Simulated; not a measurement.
## λ, α²F and ρ(T) of AlFe in the B2 ordering

Aim: how strongly do electrons couple to phonons in AlFe in the B2 ordering, and what resistivity does that give?

Calculated with an electronic-structure code; DFT PBE, scalar-relativistic, plane waves, PAW, in the first sound run; inputs show where later runs differ.

This is a report of a sequence of runs, with most program output left out.

The structure was built from a prototype and need not be the compound's stable phase.

### 1. The structure

It takes space group Pm-3m (No. 221, cubic). The conventional cell has a = 3.052 Å, b = 3.052 Å, c = 3.052 Å, α = 90.00°, β = 90.00°, γ = 90.00°. Nearest to Al lie 8 Fe at 2.64 Å. Nearest to Fe lie 8 Al at 2.64 Å. Farther neighbours are not listed.

### 2. Rough relaxation

The start is far from rest, so a relaxation with loose thresholds does the first part.

The input, input.yaml:

```yaml
crystal:
  lattice:
    - [3.05196, 0.0, 0.0]
    - [0.0, 3.05196, 0.0]
    - [0.0, 0.0, 3.05196]
  atoms:
    - { symbol: Al, position: [0.0, 0.0, 0.0] }
    - { symbol: Fe, position: [0.5, 0.5, 0.5], spin: 1.84 }
kpoints:
  mp_grid: { grid: [6, 6, 6] }
hamiltonian:
  xc: pbe
scf:
  occupations: { method: gaussian, width: 0.1 }
output:
  forces: true
  stress: true
  eigenvalues: true
  populations: true
magnetization:
  spin_polarized: true
relax:
  adjacent_minimum: "off"
  f_tol: 0.05
  max_steps: 80
  cell: { stress_tol: 0.5 }
```

Started as:

```
dft run input.yaml --threads 4 --pin off --max-ram 8192MiB --backend cpu --events-out ev --progress --plain --runs-dir out
```

Elapsed: 3.1 s, on 4 threads of Arm Neoverse V2, shared host; peak memory 0.29 GiB; 9.7 s of CPU time.

Relaxation path:

```csv
step,energy less that of the first step (eV),largest force component (eV/Å),pressure (GPa),volume (Å³)
1,0.0000,0.0000,-17.07,28.43
2,-0.3665,0.0000,-7.26,24.86
3,-0.3678,0.0000,8.37,22.75
4,-0.3927,0.0000,0.57,23.69
5,-0.3928,0.0000,-0.01,23.76
6*,-0.3912,0.0000,-0.02,23.76
```

Relaxation steps marked * repeat the geometry before them on a plane-wave basis chosen anew for their cell, so energy and pressure can jump there.

Forces are held to the 48 operations that the run works with; a distortion that breaks them can't arise in this run.

```csv
"conventional cell, symmetrised",before,after,change
a (Å),3.052,2.875,-5.8 %
b (Å),3.052,2.875,-5.8 %
c (Å),3.052,2.875,-5.8 %
volume (Å³/atom),14.21,11.88,-16.4 %
```

The relaxed structure:

```
Al Fe
1.0
     2.87503    0.00000    0.00000
     0.00000    2.87503    0.00000
     0.00000    0.00000    2.87503
Al Fe
1 1
Direct
  0.00000 0.00000 0.00000
  0.50000 0.50000 0.50000
```

Numbers from this step:

```yaml
magnetization: 0.7339 μB
absolute_magnetization: 0.8201 μB
site_moments: -0.02302, 0.7550 μB
pressure: -0.02196 GPa
volume_per_atom: 11.88 Å³
metallic_on_mesh: yes
gap_on_the_k_mesh: 0 eV
```

The largest force is now zero by symmetry and the largest stress component 0.022 GPa.

### 3. Relaxation

The structure is brought to rest under this functional.

The input, input.yaml:

```yaml
crystal:
  lattice:
    - [2.8750318958, 0.0, 0.0]
    - [0.0, 2.8750318958, 0.0]
    - [0.0, 0.0, 2.8750318958]
  atoms:
    - { symbol: Al, position: [0.0, 0.0, 0.0] }
    - { symbol: Fe, position: [0.5, 0.5, 0.5], spin: 0.83 }
kpoints:
  mp_grid: { grid: [10, 10, 10] }
hamiltonian:
  xc: pbe
scf:
  occupations: { method: gaussian, width: 0.1 }
output:
  forces: true
  stress: true
  eigenvalues: true
  populations: true
  write_density: true
  write_potential: true
  elf: true
  volumetric_format: npy
magnetization:
  spin_polarized: true
relax:
  adjacent_minimum: "off"
  f_tol: 0.005
  max_steps: 80
  cell: { stress_tol: 0.05 }
```

Run time: 2.5 s. Hardware: 4 threads; peak memory 0.32 GiB.

Little changed from the start: no atom moved by 0.005 Å and no cell edge by 0.1 %.

This step gave:

```
magnetization          : 0.7449 μB
absolute magnetization : 0.8562 μB
site moments           : -0.03008, 0.7806 μB
pressure               : 0.02559 GPa
volume per atom        : 11.89 Å³
```

Spin density in the ac plane at fractional y = 0.500, with atoms of Fe within 0.2 Å of it.

Ten even steps from '0' (0.0 e/Å³) to '9' (1.6 e/Å³):
```
000000000000000
000000000000000
000000000000000
000000000000000
000001111110000
000001455410000
000001599510000
000001599510000
000001455410000
000001111110000
000000000000000
000000000000000
000000000000000
000000000000000
000000000000000
```
Columns run along a (2.9 Å), rows up along c (2.9 Å). Atoms in or near the plane, at fractional coordinates: Fe at (0.50, 0.50).

Electrostatic potential energy in the ac plane at fractional y = 0.500, with atoms of Fe within 0.2 Å of it. With pseudopotentials it is smooth inside the atoms' cores, unlike the true potential.

Values in eV, 15 rows by 15 columns:
```
 14  14  14  15  15  15  15  14  14  15  15  15  15  14  14
 14  14  14  14  14  13  12  11  11  12  13  14  14  14  14
 15  15  14  13  12   8   3   0   0   3   8  12  13  14  15
 15  15  14  12   6  -4 -13 -19 -19 -13  -4   6  12  14  15
 15  15  13   8  -4 -18 -28 -34 -34 -28 -18  -4   8  13  15
 16  15  12   3 -13 -28 -38 -42 -42 -38 -28 -13   3  12  15
 16  14  11   0 -19 -34 -42 -42 -42 -42 -34 -19   0  11  14
 16  14  11   0 -19 -34 -42 -42 -42 -42 -34 -19   0  11  14
 16  15  12   3 -13 -28 -38 -42 -42 -38 -28 -13   3  12  15
 15  15  13   8  -4 -18 -28 -34 -34 -28 -18  -4   8  13  15
 15  15  14  12   6  -4 -13 -19 -19 -13  -4   6  12  14  15
 15  15  14  13  12   8   3   0   0   3   8  12  13  14  15
 14  14  14  14  14  13  12  11  11  12  13  14  14  14  14
 14  14  14  15  15  15  15  14  14  15  15  15  15  14  14
 14  14  14  15  15  15  16  16  16  16  15  15  15  14  14
```
Columns run along a (2.9 Å; values clipped at the 3rd and 97th percentile), rows up along c (2.9 Å). Atoms in or near the plane, at fractional coordinates: Fe at (0.50, 0.50).

Valence density in the ac plane at fractional y = 0.500, with atoms of Fe within 0.2 Å of it. It is the smooth field of the valence electrons, not physical close to the nuclei.

Values in e/Å³, 15 rows by 15 columns:
```
 0  0  0  0  0  0  0  0  0  0  0  0  0  0  0
 0  0  0  0  0  0  0  0  0  0  0  0  0  0  0
 0  0  0  0  0  0  1  1  1  1  0  0  0  0  0
 0  0  0  0  1  1  2  2  2  2  1  1  0  0  0
 0  0  0  0  1  2  5  7  7  5  2  1  0  0  0
 0  0  0  1  2  5 12 18 18 12  5  2  1  0  0
 0  0  0  1  2  7 18 30 30 18  7  2  1  0  0
 0  0  0  1  2  7 18 30 30 18  7  2  1  0  0
 0  0  0  1  2  5 12 18 18 12  5  2  1  0  0
 0  0  0  0  1  2  5  7  7  5  2  1  0  0  0
 0  0  0  0  1  1  2  2  2  2  1  1  0  0  0
 0  0  0  0  0  0  1  1  1  1  0  0  0  0  0
 0  0  0  0  0  0  0  0  0  0  0  0  0  0  0
 0  0  0  0  0  0  0  0  0  0  0  0  0  0  0
 0  0  0  0  0  0  0  0  0  0  0  0  0  0  0
```
Columns run along a (2.9 Å), rows up along c (2.9 Å). Atoms in or near the plane, at fractional coordinates: Fe at (0.50, 0.50).

The largest force is now zero by symmetry and the largest stress component 0.026 GPa, small enough for phonons.

### 4. Phonons by linear response: q 2×2×2, k 6×6×6

Couplings are defined for a stable lattice alone, so phonons come first.

The input, input.yaml:

```yaml
crystal:
  lattice:
    - [2.8752655052, 0.0, 0.0]
    - [0.0, 2.8752655052, 0.0]
    - [0.0, 0.0, 2.8752655052]
  atoms:
    - { symbol: Al, position: [0.0, 0.0, 0.0] }
    - { symbol: Fe, position: [0.5, 0.5, 0.5], spin: 0.86 }
kpoints:
  mp_grid: { grid: [6, 6, 6] }
hamiltonian:
  xc: pbe
scf:
  occupations: { method: gaussian, width: 0.15 }
output:
  eigenvalues: true
  populations: true
magnetization:
  spin_polarized: true
phonons:
  method: dfpt
  qmesh: [2, 2, 2]
  temperatures: { t_max: 1000, t_step: 50 }
  qpath:
    path:
      - [[0.0, 0.0, 0.0], [0.0, 0.5, 0.0], [0.5, 0.5, 0.0], [0.0, 0.0, 0.0], [0.5, 0.5, 0.5], [0.0, 0.5, 0.0]]
      - [[0.5, 0.5, 0.5], [0.5, 0.5, 0.0]]
    npoints: 10
```

It took 8.4 s on 4 threads; peak memory 0.57 GiB.

This step gave:

| Item | Value |
| --- | --- |
| magnetization | 0.7273 μB |
| absolute magnetization | 0.8125 μB |
| site moments | -0.02292, 0.7479 μB |
| zero point energy | 0.09383 eV/cell |
| share of imaginary modes in the plain interpolation between solved wavevectors | 0 |
| highest frequency, solved or plainly interpolated | 385.4 cm⁻¹ |
| Debye temperature (second moment) | 495 K |

Solved on the 2×2×2 mesh alone; all other wavevectors are interpolated. Phonon branches along the path, in cm⁻¹:

```csv
point,branch 1,branch 2,branch 3,branch 4,branch 5,branch 6
Γ,0,0,0,345,345,345
halfway,131,137,137,320,323,323
X,220,226,226,270,275,275
halfway,154,156,249,282,344,345
M,115,115,271,288,385,385
halfway,76,188,214,293,311,355
Γ,0,0,0,345,345,345
halfway,161,161,204,317,341,341
R,223,223,223,339,339,339
halfway,156,179,235,312,347,358
X,220,226,226,270,275,275
jump to R,223,223,223,339,339,339
halfway,169,169,248,315,367,367
M,115,115,271,288,385,385
```

Lowest modes at the softest wavevector of the mesh. The modes at q = (0.000, 0.500, 0.500) (shares of kinetic energy by element, %):

```csv
mode,frequency (cm⁻¹),Al %,Fe %
1,114.9,24,76
2,114.9,24,76
3,271.1,0,100
4,288.3,100,0
5,385.4,76,24
6,385.4,76,24
```

Displacements in mode 1 (114.9 cm⁻¹), the largest set to 1, in the home cell:
```
Al1  0.00 -0.81 -0.23
Fe2  0.00 -0.29 -1.00
```

Displacements in mode 4 (288.3 cm⁻¹), the largest set to 1, in the home cell:
```
Al1 1.00 0.00 0.00
Fe2 0.00 0.00 0.00
```

Among the solved wavevectors the lowest mode, translations apart, is 115 cm⁻¹, so these are real on this k mesh.

### 5. Coupling and resistivity: q 2×2×2, k 6×6×6, scattering 8×8×8

A first run on coarse meshes.

Edit input.yaml of step 4 so:

```diff
@@ -28 +28,5 @@
     npoints: 10
+  electrical_resistivity:
+    mesh: [8, 8, 8]
+    temperatures: [20.0, 50.0, 77.0, 100.0, 150.0, 200.0, 300.0, 400.0, 600.0, 800.0]
+  electron_occupations: "off"
```

Elapsed: 23 s, on 4 threads; peak memory 0.57 GiB; 78 s of CPU time.

Numbers from this step:

```yaml
resistivity_at_300_k: 11.08 μΩ cm
resistivity_times_mean_free_path: 6.236, 6.236, 6.236 × 10⁻¹⁶ Ω m² (xx, yy, zz)
coupling_lambda_by_branch: 0.303, 0.207, 0.0796, 0.0562, 0.0305, 0.0275 (branches by rank of frequency)
coupling_constant_lambda_spin_up: 0.0896
coupling_constant_lambda_spin_down: 0.7663
log_mean_phonon_energy_omega_log_spin_up: 21.18 meV
log_mean_phonon_energy_omega_log_spin_down: 20.43 meV
density_of_states_at_the_fermi_level_spin_up: 0.217 states/eV a spin and cell
density_of_states_at_the_fermi_level_spin_down: 2.101 states/eV a spin and cell
transport_coupling_constant_lambda_tr_spin_up: 0.119, 0.119, 0.119 (xx, yy, zz)
transport_coupling_constant_lambda_tr_spin_down: 0.7643, 0.7643, 0.7643 (xx, yy, zz)
drude_plasma_energy_spin_up: 2.757, 2.757, 2.757 eV (xx, yy, zz)
drude_plasma_energy_spin_down: 4.701, 4.701, 4.701 eV (xx, yy, zz)
```

One curve a spin channel. Eliashberg function α²F against phonon energy:

```csv
phonon energy (meV),α²F up,α²F tr up,α²F down,α²F tr down
2,0,0,0,0
4,2.0e-4,1.0e-4,6.4e-4,2.2e-4
6,0.00224,9.7e-4,0.0113,0.00479
8,0.00459,0.00238,0.0211,0.0121
10,0.00807,0.00603,0.0450,0.0413
12,0.0139,0.0132,0.0949,0.101
14,0.0183,0.0206,0.194,0.209
16,0.029,0.0401,0.402,0.411
18,0.0322,0.0458,0.410,0.445
20,0.0387,0.0579,0.428,0.456
22,0.0598,0.0951,0.614,0.633
24,0.0523,0.0831,0.348,0.330
26,0.0357,0.0539,0.166,0.170
28,0.0211,0.0329,0.243,0.247
30,0.00544,0.00919,0.117,0.124
32,0.00119,0.00192,0.0365,0.0389
34,0.00577,0.00938,0.0265,0.00955
36,0.0593,0.0721,0.309,0.218
38,0.0357,0.0429,0.214,0.166
40,0.0401,0.0512,0.231,0.202
42,0.0355,0.0479,0.151,0.147
44,0.0234,0.0371,0.236,0.275
46,0.00295,0.00489,0.0710,0.0688
```

By its own test the run is not converged in the mesh. λ = 0.703 and 11.1 μΩ cm at 300 K. The run's own test puts 80 % between its two finest meshes on the component of the resistivity at 300 K that moves most, so it is not converged. By the run's own test λ of one spin channel moves by 32 % between its two finest scattering meshes.

### 6. Coupling and resistivity: q 2×2×2, k 8×8×8, scattering 12×12×12

The next rung changes the k mesh of the density and its response; the scattering mesh, which samples the Fermi surface.

Edit input.yaml of step 5 so:

```diff
@@ -9,3 +9,3 @@
 kpoints:
-  mp_grid: { grid: [6, 6, 6] }
+  mp_grid: { grid: [8, 8, 8] }
 hamiltonian:
@@ -29,4 +29,3 @@
   electrical_resistivity:
-    mesh: [8, 8, 8]
+    mesh: [12, 12, 12]
     temperatures: [20.0, 50.0, 77.0, 100.0, 150.0, 200.0, 300.0, 400.0, 600.0, 800.0]
-  electron_occupations: "off"
```

It took 48 s on 4 threads; peak memory 0.8 GiB.

This step gave:

- magnetization: 0.7502 μB
- absolute magnetization: 0.8560 μB
- site moments: -0.02925, 0.7805 μB
- zero point energy: 0.09214 eV/cell
- highest frequency, solved or plainly interpolated: 381.2 cm⁻¹
- Debye temperature (second moment): 489 K
- resistivity at 300 K: 11.69 μΩ cm
- resistivity times mean free path: 6.361, 6.361, 6.361 × 10⁻¹⁶ Ω m² (xx, yy, zz)
- coupling λ by branch: 0.339, 0.205, 0.0742, 0.0525, 0.0303, 0.0249 (branches by rank of frequency)
- coupling constant λ, spin up: 0.1223
- coupling constant λ, spin down: 0.8102
- log mean phonon energy ħω_log, spin up: 17.84 meV
- log mean phonon energy ħω_log, spin down: 17.8 meV
- density of states at the Fermi level, spin up: 0.2695 states/eV a spin and cell
- density of states at the Fermi level, spin down: 1.929 states/eV a spin and cell
- transport coupling constant λ_tr, spin up: 0.1439, 0.1439, 0.1439 (xx, yy, zz)

One curve a spin channel. Eliashberg function α²F against phonon energy:

```csv
phonon energy (meV),α²F up,α²F tr up,α²F down,α²F tr down
2,2.8e-4,9.2e-5,0.00158,2.8e-4
4,0.00390,0.00160,0.0137,0.00337
6,0.0124,0.00970,0.0302,0.0184
8,0.0143,0.0109,0.0503,0.0430
10,0.0132,0.00868,0.0818,0.0776
12,0.0153,0.0116,0.150,0.151
14,0.0261,0.0285,0.338,0.324
16,0.0342,0.0410,0.338,0.343
18,0.0418,0.0541,0.352,0.379
20,0.0496,0.0709,0.376,0.381
22,0.0684,0.112,0.505,0.528
24,0.0434,0.0566,0.255,0.238
26,0.0713,0.0888,0.309,0.317
28,0.00648,0.0106,0.221,0.211
30,0.00208,0.00331,0.0651,0.0726
32,1.5e-5,1.5e-5,0.00417,0.00461
34,0.0135,0.0155,0.0663,0.0299
36,0.140,0.165,0.381,0.294
38,0.0521,0.0650,0.205,0.168
40,0.0439,0.0564,0.190,0.169
42,0.0382,0.0563,0.148,0.145
44,0.00749,0.0129,0.187,0.207
46,0.00127,0.00205,0.0572,0.0579
```

By its own test the run is not converged in the mesh. λ = 0.726 and 11.7 μΩ cm at 300 K, against 0.703 and 11.1 in the run with q 2×2×2, k 6×6×6, scattering 8×8×8 (+3.3 % and +5.5 %). The run's own test puts 50 % between its two finest meshes on the component of the resistivity at 300 K that moves most, more than that change.

### 7. Resistivity: 0.3 holes added a cell on a uniform background

Added charge moves the Fermi level through the bands.

Edit input.yaml of step 6 so:

```diff
@@ -8,4 +8,5 @@
     - { symbol: Fe, position: [0.5, 0.5, 0.5], spin: 0.86 }
+total_charge: 0.3
 kpoints:
-  mp_grid: { grid: [8, 8, 8] }
+  mp_grid: { grid: [6, 6, 6] }
 hamiltonian:
@@ -29,3 +30,4 @@
   electrical_resistivity:
-    mesh: [12, 12, 12]
+    mesh: [8, 8, 8]
     temperatures: [20.0, 50.0, 77.0, 100.0, 150.0, 200.0, 300.0, 400.0, 600.0, 800.0]
+  electron_occupations: "off"
```

It took 9.8 s on 4 threads; peak memory 0.59 GiB.

The run ended with an error.

The program's message: “electrical resistivity: the mode of lowest frequency at the wavevector [0.0000, 0.2500, 0.2500] is imaginary, -66.17 cm⁻¹ (written negative): the force constants describe an unstable lattice; relax th …”

The run stops because a mode is imaginary on the scattering mesh, where no scattering rate is defined; denser k meshes, other smearings and, between solved wavevectors, finer q meshes show whether the instability is real.

### 8. Relaxing tightly for phonons (PBE+D3(BJ), PAW)

The cell is relaxed again with the dispersion correction; in a dense metal this tests the correction and need not improve the cell.

This step: DFT PBE+D3(BJ), scalar-relativistic, plane waves, PAW.

input.yaml, the sections that differ from step 7:

```yaml
kpoints:
  mp_grid: { grid: [10, 10, 10] }
hamiltonian:
  xc: pbe
  dispersion: d3bj
output:
  forces: true
  stress: true
  eigenvalues: true
  populations: true
relax:
  adjacent_minimum: "off"
  f_tol: 0.001
  max_steps: 60
  cell: { stress_tol: 0.01 }
# crystal, scf, magnetization: as in step 7
# total_charge: removed
# phonons: removed
```

The job ended after 5.2 s (4 threads; peak memory 0.32 GiB; 17 s of CPU time).

Relaxation path:

```csv
step,energy less that of the first step (eV),largest force component (eV/Å),pressure (GPa),volume (Å³)
1,0.0000,0.0000,-5.56,23.77
2,-0.0116,0.0000,-2.12,23.30
3,-0.0135,0.0000,0.11,23.02
4,-0.0135,0.0000,0.00,23.03
5,-0.0132,0.0000,-0.02,23.03
6,-0.0132,0.0000,0.00,23.03
7,-0.0132,0.0000,0.00,23.03
```

The log counts 2 steps on a newly chosen plane-wave basis, not all of them marked here; energy and pressure can jump at such steps.

```csv
"conventional cell, symmetrised",before,after,change
a (Å),2.875,2.845,-1.0 %
b (Å),2.875,2.845,-1.0 %
c (Å),2.875,2.845,-1.0 %
volume (Å³/atom),11.89,11.51,-3.1 %
```

Final coordinates:

```
Al Fe
1.0
     2.84508    0.00000    0.00000
     0.00000    2.84508    0.00000
     0.00000    0.00000    2.84508
Al Fe
1 1
Direct
  0.00000 0.00000 0.00000
  0.50000 0.50000 0.50000
```

Numbers from this step:

```
magnetization          : 0.7146 μB
absolute magnetization : 0.8122 μB
site moments           : -0.02632, 0.7422 μB
pressure               : 6.22e-5 GPa
volume per atom        : 11.51 Å³
```

The largest force is now zero by symmetry and the largest stress component 6.2e-5 GPa, small enough for phonons.

### 9. Coupling and resistivity: D3(BJ) dispersion

A dispersion correction changes the cell and the soft modes.

The input, input.yaml:

```yaml
crystal:
  lattice:
    - [2.8450820736, 0.0, 0.0]
    - [0.0, 2.8450820736, 0.0]
    - [0.0, 0.0, 2.8450820736]
  atoms:
    - { symbol: Al, position: [0.0, 0.0, 0.0] }
    - { symbol: Fe, position: [0.5, 0.5, 0.5], spin: 0.82 }
kpoints:
  mp_grid: { grid: [6, 6, 6] }
hamiltonian:
  xc: pbe
  dispersion: d3bj
scf:
  occupations: { method: gaussian, width: 0.15 }
output:
  eigenvalues: true
  populations: true
magnetization:
  spin_polarized: true
phonons:
  method: dfpt
  qmesh: [2, 2, 2]
  temperatures: { t_max: 1000, t_step: 50 }
  qpath:
    path:
      - [[0.0, 0.0, 0.0], [0.0, 0.5, 0.0], [0.5, 0.5, 0.0], [0.0, 0.0, 0.0], [0.5, 0.5, 0.5], [0.0, 0.5, 0.0]]
      - [[0.5, 0.5, 0.5], [0.5, 0.5, 0.0]]
    npoints: 10
  electrical_resistivity:
    mesh: [8, 8, 8]
    temperatures: [20.0, 50.0, 77.0, 100.0, 150.0, 200.0, 300.0, 400.0, 600.0, 800.0]
  electron_occupations: "off"
```

Wall time 23 s (4 threads); peak memory 0.57 GiB.

Numbers from this step:

```
magnetization                                     : 0.7147 μB
absolute magnetization                            : 0.7918 μB
site moments                                      : -0.02052, 0.7299 μB
zero point energy                                 : 0.09920 eV/cell
highest frequency, solved or plainly interpolated : 408.2 cm⁻¹
Debye temperature (second moment)                 : 524 K
resistivity at 300 K                              : 9.475 μΩ cm
resistivity times mean free path                  : 6.075, 6.075, 6.075 × 10⁻¹⁶ Ω m² (xx, yy, zz)
coupling λ by branch                              : 0.272, 0.193, 0.0796, 0.0438, 0.0259, 0.032 (branches by rank of frequency)
coupling constant λ, spin up                      : 0.08444
coupling constant λ, spin down                    : 0.7092
log mean phonon energy ħω_log, spin up            : 22.62 meV
log mean phonon energy ħω_log, spin down          : 21.71 meV
density of states at the Fermi level, spin up     : 0.2244 states/eV a spin and cell
density of states at the Fermi level, spin down   : 1.995 states/eV a spin and cell
transport coupling constant λ_tr, spin up         : 0.1117, 0.1117, 0.1117 (xx, yy, zz)
```

Resistivity, by row:

```csv
T (K),ρ_xx (μΩ cm),ρ_yy,ρ_zz,"ρ by Ziman's lowest order, mean","ρ by relaxation times, mean",within 2 % of the coarser mesh
20,0.003396,0.003396,0.003396,0.00695,0.00502,no
50,0.204,0.204,0.204,0.3391,0.2356,no
77,0.8184,0.8184,0.8184,1.137,0.8332,no
100,1.592,1.592,1.592,2.014,1.538,no
150,3.57,3.57,3.57,4.113,3.302,no
200,5.596,5.596,5.596,6.241,5.108,no
300,9.475,9.475,9.475,10.4,8.585,no
400,13.19,13.19,13.19,14.51,11.93,no
600,20.49,20.49,20.49,22.88,18.52,no
800,27.89,27.89,27.89,31.97,25.2,no
```

By its own test the run is not converged in the mesh. λ = 0.646 and 9.47 μΩ cm at 300 K, against 0.703 and 11.1 in the run with q 2×2×2, k 6×6×6, scattering 8×8×8 (-8.1 % and -14.5 %). The run's own test puts 87 % between its two finest meshes on the component of the resistivity at 300 K that moves most, more than that change; on the next coarser mesh the mean ρ changes by -11.1 % between the two runs, against -14.5 % on the finest. By the run's own test λ of one spin channel moves by 33 % between its two finest scattering meshes.

[end of part 1 of 2]

[Logs are printed without paths, hosts, clocks, repeated set-up lines and the standing remarks that a program may print on its own settings, such as how far it seeks lower states.]

[Hosts, paths, dates, database ids (printed as entryN), source tags and the programs' standing remarks are cut or masked in the printed files.]
